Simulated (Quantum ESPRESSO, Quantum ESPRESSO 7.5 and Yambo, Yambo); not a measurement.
## PbF2 (1T monolayer): G0W0 with Yambo, start to end

Aim: the G0W0 gap of PbF2 (1T monolayer) on PBE, step by step.

Method: PBE and many-body steps on it, plane waves, in Quantum ESPRESSO 7.5 and Yambo 5.3.0.

This is a report of a sequence of runs, with most program output left out.

## Step 1: Set-up

The cell holds 3 atoms: 1 Pb and 2 F. Its edges and angles: a = 3.702 Å, b = 3.702 Å, c = 14.000 Å, α = 90.0°, β = 90.0°, γ = 120.0°. Vacuum lies along c.

The structure was relaxed with PBE. The runs that relaxed it are not among those shown. Spin-orbit coupling is left out unless a step names it.

## Step 2: Ground state

This step: Quantum ESPRESSO 7.5; DFT, PBE, plane waves, norm-conserving pseudopotentials.

The ground-state density comes first.

pw.in

```
&control
  calculation = 'scf'
  prefix = 'x'
  outdir = 'o'
  pseudo_dir = 'pseudo'
/
&system
  ibrav = 0
  nat = 3
  ntyp = 2
  ecutwfc = 76.0
  nbnd = 23
  force_symmorphic = .true.
/
&electrons
  conv_thr = 1e-10
  electron_maxstep = 80
  mixing_beta = 0.5
/
ATOMIC_SPECIES
  Pb 207.2 Pb.upf
  F 18.998 F.upf
CELL_PARAMETERS angstrom
  3.7022649033 0.0000000002 0.0000000000
  -1.8511324518 3.2062554577 0.0000000000
  0.0000000000 0.0000000000 14.0000000000
ATOMIC_POSITIONS crystal
  Pb 0.0000000000 0.0000000000 0.5000000000
  F 0.3333333333 0.6666666667 0.5862278825
  F 0.6666666667 0.3333333333 0.4137721175
K_POINTS automatic
  9 9 1 0 0 0
```

Run with:

```
> OMP_NUM_THREADS=1 mpirun -n 4 pw.x -nk 4 -in pw.in > pw.out
```

Elapsed: 13 s, on 4 MPI ranks of Arm Neoverse V2, shared host; peak memory 0.53 GiB.

This step gave:

```yaml
total_energy: -7052.2878 eV
gap: 3.500 eV
k_of_the_valence_top: 0.3333, 0.3333, 0
k_of_the_conduction_bottom: 0, 0, 0
least_direct_gap: 4.480 eV
```

The gap is indirect, with the least direct gap 0.98 eV higher.

## Step 3: Bands along the symmetry lines

Levels along a band path, at the cheap level, show where the edges lie and whether the meshes to come will hold them.

pw.in

```
&control
  calculation = 'bands'
  prefix = 'x'
  outdir = 'o'
  pseudo_dir = 'pseudo'
/
&system
  ibrav = 0
  nat = 3
  ntyp = 2
  ecutwfc = 76.0
  nbnd = 24
  force_symmorphic = .true.
/
&electrons
  conv_thr = 1e-9
  electron_maxstep = 80
  diago_full_acc = .true.
  diago_thr_init = 5e-6
/
ATOMIC_SPECIES
  Pb 207.2 Pb.upf
  F 18.998 F.upf
CELL_PARAMETERS angstrom
  3.7022649033 0.0000000002 0.0000000000
  -1.8511324518 3.2062554577 0.0000000000
  0.0000000000 0.0000000000 14.0000000000
ATOMIC_POSITIONS crystal
  Pb 0.0000000000 0.0000000000 0.5000000000
  F 0.3333333333 0.6666666667 0.5862278825
  F 0.6666666667 0.3333333333 0.4137721175
K_POINTS crystal
  25
  0.00000000 0.00000000 0.00000000 1
  0.06250000 0.00000000 0.00000000 1
  0.12500000 0.00000000 0.00000000 1
  0.18750000 0.00000000 0.00000000 1
  0.25000000 0.00000000 0.00000000 1
  0.31250000 0.00000000 0.00000000 1
  0.37500000 0.00000000 0.00000000 1
  0.43750000 0.00000000 0.00000000 1
  0.50000000 0.00000000 0.00000000 1
  0.47916667 0.04166667 0.00000000 1
  0.45833333 0.08333333 0.00000000 1
  0.43750000 0.12500000 0.00000000 1
  0.41666666 0.16666666 0.00000000 1
  0.39583333 0.20833333 0.00000000 1
  0.37500000 0.25000000 0.00000000 1
  0.35416666 0.29166666 0.00000000 1
  0.33333333 0.33333333 0.00000000 1
  0.29166666 0.29166666 0.00000000 1
  0.25000000 0.25000000 0.00000000 1
  0.20833333 0.20833333 0.00000000 1
  0.16666666 0.16666666 0.00000000 1
  0.12500000 0.12500000 0.00000000 1
  0.08333333 0.08333333 0.00000000 1
  0.04166667 0.04166667 0.00000000 1
  0.00000000 0.00000000 0.00000000 1
```

The job ended after 6.8 s (4 MPI ranks; peak memory 0.42 GiB).

Numbers from this step:

| Quantity | Value |
| --- | --- |
| gap | 3.500 eV |
| k of the valence top | 0.3333, 0.3333, 0 |
| k of the conduction bottom | 0, 0, 0 |
| least direct gap | 4.398 eV |

The gap is 3.500 eV, as in the run before at this level.

Electronic bands along the path, in eV, zero at the top of the highest filled band:

```csv
point,band 15,band 16,band 17,band 18,band 19,band 20,band 21,band 22
Γ,-2.36,-2.36,-2.28,-1.30,3.50,6.92,7.73,8.31
halfway,-2.62,-2.31,-2.22,-0.67,4.63,5.74,7.88,8.17
M,-2.72,-2.28,-2.16,-0.23,4.17,6.31,8.01,9.55
halfway,-2.90,-2.28,-2.16,-0.11,4.60,6.37,6.91,9.98
K,-3.14,-2.21,-2.21,0.00,5.55,5.55,6.46,10.83
halfway,-2.64,-2.35,-2.19,-0.53,5.01,5.47,7.67,8.15
Γ,-2.36,-2.36,-2.28,-1.30,3.50,6.92,7.73,8.31
```

## Step 4: Empty states on the mesh, 6×6×1 mesh, 65 bands

The sums over transitions need many empty states on a uniform mesh; this step solves for them.

pw.in

```
&control
  calculation = 'nscf'
  prefix = 'x'
  outdir = 'o'
  pseudo_dir = 'pseudo'
/
&system
  ibrav = 0
  nat = 3
  ntyp = 2
  ecutwfc = 76.0
  nbnd = 65
  force_symmorphic = .true.
/
&electrons
  conv_thr = 1e-9
  electron_maxstep = 80
  diago_full_acc = .true.
  diago_thr_init = 5e-6
/
ATOMIC_SPECIES
  Pb 207.2 Pb.upf
  F 18.998 F.upf
CELL_PARAMETERS angstrom
  3.7022649033 0.0000000002 0.0000000000
  -1.8511324518 3.2062554577 0.0000000000
  0.0000000000 0.0000000000 14.0000000000
ATOMIC_POSITIONS crystal
  Pb 0.0000000000 0.0000000000 0.5000000000
  F 0.3333333333 0.6666666667 0.5862278825
  F 0.6666666667 0.3333333333 0.4137721175
K_POINTS automatic
  6 6 1 0 0 0
```

It took 11 s on 4 MPI ranks; peak memory 0.6 GiB; 43 s of CPU time.

Numbers from this step:

```yaml
gap: 3.500 eV
k_of_the_valence_top: 0.3333, 0.3333, 0
k_of_the_conduction_bottom: 0, 0, 0
least_direct_gap: 4.398 eV
k_points_computed: 7
lowest_point_of_the_top_converged_band_above_the_valence_top: 26.35 eV
```

On this mesh the gap is 3.500 eV.

## Step 5: Conversion and set-up

This step: Yambo 5.3.0; conversion and set-up on PBE, plane waves, norm-conserving pseudopotentials.

The states are converted to the many-body program's format and the q mesh is built.

Run with:

```
> (cd o/x.save; p2y > p2y.log; mv SAVE ../..); yambo > setup.log
```

## Step 6: Screening and self-energy, 6×6×1 mesh, 65 bands, screening to 74.8 eV

Now the one-shot GW correction: screening in the RPA, then the self-energy of the levels asked for.

This step: G0W0 on PBE, plane waves, norm-conserving pseudopotentials.

gw1.in

```
HF_and_locXC
gw0
dyson
ppa
em1d
rim_cut
rim_w
RandQpts= 3000000
RandGvec= 100 RL
CUTGeo= "slab z"
RandGvecW= 9 RL
EXXRLvcs= 76 Ry
VXCRLvcs= 304 Ry
Chimod= "HARTREE"
% BndsRnXp
 1 | 65 |
%
NGsBlkXp= 5.5 Ry
% LongDrXp
 1 | 1 | 0 |
%
% GbndRnge
 1 | 65 |
%
DysSolver= "n"
ExtendOut
PPAPntXp= 27.21138 eV
% QPkrange
 1 | 7 | 12 | 23 |
%
```

Run with:

```
> OMP_NUM_THREADS=1 mpirun -n 4 yambo -F gw1.in -J gw1 -C gw1 > gw1.log
```

This step gave:

```
G0W0 gap on the mesh                         : 6.214 eV
starting gap on the mesh                     : 3.500 eV
k of the valence top                         : 0.3333, 0.3333, 0
k of the conduction bottom                   : 0, 0, 0
least direct G0W0 gap on the computed points : 7.376 eV
Z at the valence top                         : 0.8021
Z at the conduction bottom                   : 0.8745
```

The gap on the mesh goes from 3.50 eV to 6.21 eV, a correction of +2.71 eV.

Limits: finite bands, cutoff and mesh; no spin-orbit coupling. v1 is the top filled band, c1 the lowest empty one. Levels before and after the correction, in eV, zero at the valence-band top of each column:

```csv
,conduction bottom,valence top
Kohn-Sham,3.50,0.00
G0W0,6.21,0.00
```

```csv
,level,energy (eV)
Kohn-Sham,Γ v3,-2.364
Kohn-Sham,Γ v2,-2.277
Kohn-Sham,Γ v1,-1.300
Kohn-Sham,Γ c1,3.500
Kohn-Sham,Γ c2,6.924
Kohn-Sham,Γ c3,7.725
Kohn-Sham,(0.333 0.333 0) v3-v2,-2.210
Kohn-Sham,(0.333 0.333 0) v1,0.000
Kohn-Sham,(0.333 0.333 0) c1-c2,5.554
Kohn-Sham,(0.333 0.333 0) c3,6.464
G0W0,Γ v3,-2.819
G0W0,Γ v2,-2.834
G0W0,Γ v1,-1.703
G0W0,Γ c1,6.214
G0W0,Γ c2,8.494
G0W0,Γ c3,9.414
G0W0,(0.333 0.333 0) v3-v2,-2.726
G0W0,(0.333 0.333 0) v1,0.000
G0W0,(0.333 0.333 0) c1-c2,8.730
G0W0,(0.333 0.333 0) c3,9.786
```

## Step 7: Where the time went

Times are wall times on the hardware named with each run, good to a factor of about two.

```csv
step,time,memory (GiB)
ground state,13 s,0.53
bands along the symmetry lines,6.8 s,0.42
empty states on the mesh,11 s,0.6
```

## Step 8: What came out

```json
{"PBE gap": "3.50 eV, indirect", "G0W0 gap on the mesh": "6.21 eV", "GW settings": "6×6×1 mesh, 65 bands, screening to 74.8 eV, Godby-Needs plasmon pole", "known limits": "not at the basis limit; no spin-orbit coupling"}
```

What this shows: G0W0 moves the gap on the mesh from 3.50 eV to 6.21 eV (+2.71 eV), with Z of 0.80 and 0.87 at the edges. The dearest step here is «screening and self-energy». Bands and cutoff are finite, so the gap is not at the basis limit. The miss can reach some tenths of an eV and take either sign; the mesh is an error of its own. Where an edge is built on 6p states of lead, bismuth or thallium, scalar-relativistic gaps usually stand too wide, by a few tenths to over one eV. The many-body steps are scalar-relativistic: spin-orbit coupling is not in them.

[Paths, hosts, dates, memory and timing lines, banners, echoed tables and standing remarks are left out of the program output.]

[Logs are printed without paths, hosts, clocks, repeated set-up lines and the standing remarks that a program may print on its own settings, such as how far it seeks lower states.]

[Runs of the session that timed out or met a known fault of the program may be left out.]

[Hosts, paths, dates, database ids (printed as entryN), source tags and the programs' standing remarks are cut or masked in the printed files.]
